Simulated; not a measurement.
# Calculated records

The 1T-SnSe2 bilayer (AA) under a gate. The cell holds 6 atoms: 4 Se and 2 Sn. Its edges and angles: a = 3.835 Å, b = 3.835 Å, c = 46.484 Å, α = 90.0°, β = 90.0°, γ = 120.0°. Regions: layer 1: 1T-SnSe2, 3 atoms (2 Se and 1 Sn); layer 2: 1T-SnSe2, 3 atoms (2 Se and 1 Sn). Vacuum lies along c. The calculation used plane-wave DFT, PBE-D3(BJ), built-in PAW (and 2 further levels or steps), with cutoff 420 eV, 42×42×1 k-mesh, Fermi-Dirac occupations, smearing width 0.02585 eV, 2 layers, stack 1T-SnSe2 bilayer (AA), gates one, above, added electrons 0, PAW set soft 2, distance from the layer to a gate 5 Å in one of its runs. The gap with uncharged gates is 0.653 eV. The gate voltage at 10×10¹³ holes per cm² is -7.74 V. The gate voltage at 10×10¹³ electrons per cm² is +7.47 V and the total capacitance near 8×10¹³ holes per cm² are 2.15 µF/cm². It took 12 runs, 47 min in all on 4 threads of Arm Neoverse V1, shared host (the runs of this entry). Putting 10×10¹³ holes per cm² on the layer takes -7.74 V on the gate; how far the Fermi level moves against the bands is taken for single layers without spin and with an even electron count alone. Between the first holes and the first electrons the voltage runs over 2.09 V: the drop across the plates for that charge, plus the way of the Fermi level through the region of the 0.65 eV gap. The zero of the voltage lies where the smearing puts the uncharged Fermi level. The program's warnings: xc potential rough in thin density. Spin-orbit coupling is left out, which matters for the bands of elements this heavy.

```xyz
6
Lattice="3.8347 0.0000 0.0000 -1.9174 3.3210 0.0000 0.0000 0.0000 46.4838" Properties=species:S:1:pos:R:3
Se    1.9174    1.1070   18.6500
Sn    0.0000    0.0000   20.2458
Se    0.0000    2.2140   21.8428
Se    1.9174    1.1070   24.6410
Sn    0.0000    0.0000   26.2380
Se    0.0000    2.2140   27.8338
```

[Logs are printed without paths, hosts, clocks, repeated set-up lines and the standing remarks that a program may print on its own settings, such as how far it seeks lower states.]

[Hosts, paths, dates, database ids (printed as entryN), source tags and the programs' standing remarks are cut or masked in the printed files.]

[Maps of the electrostatic potential energy from the program leave out the sawtooth potential of an applied field or a dipole correction, so their vacuum need not be flat; planar profiles and work functions include it.]
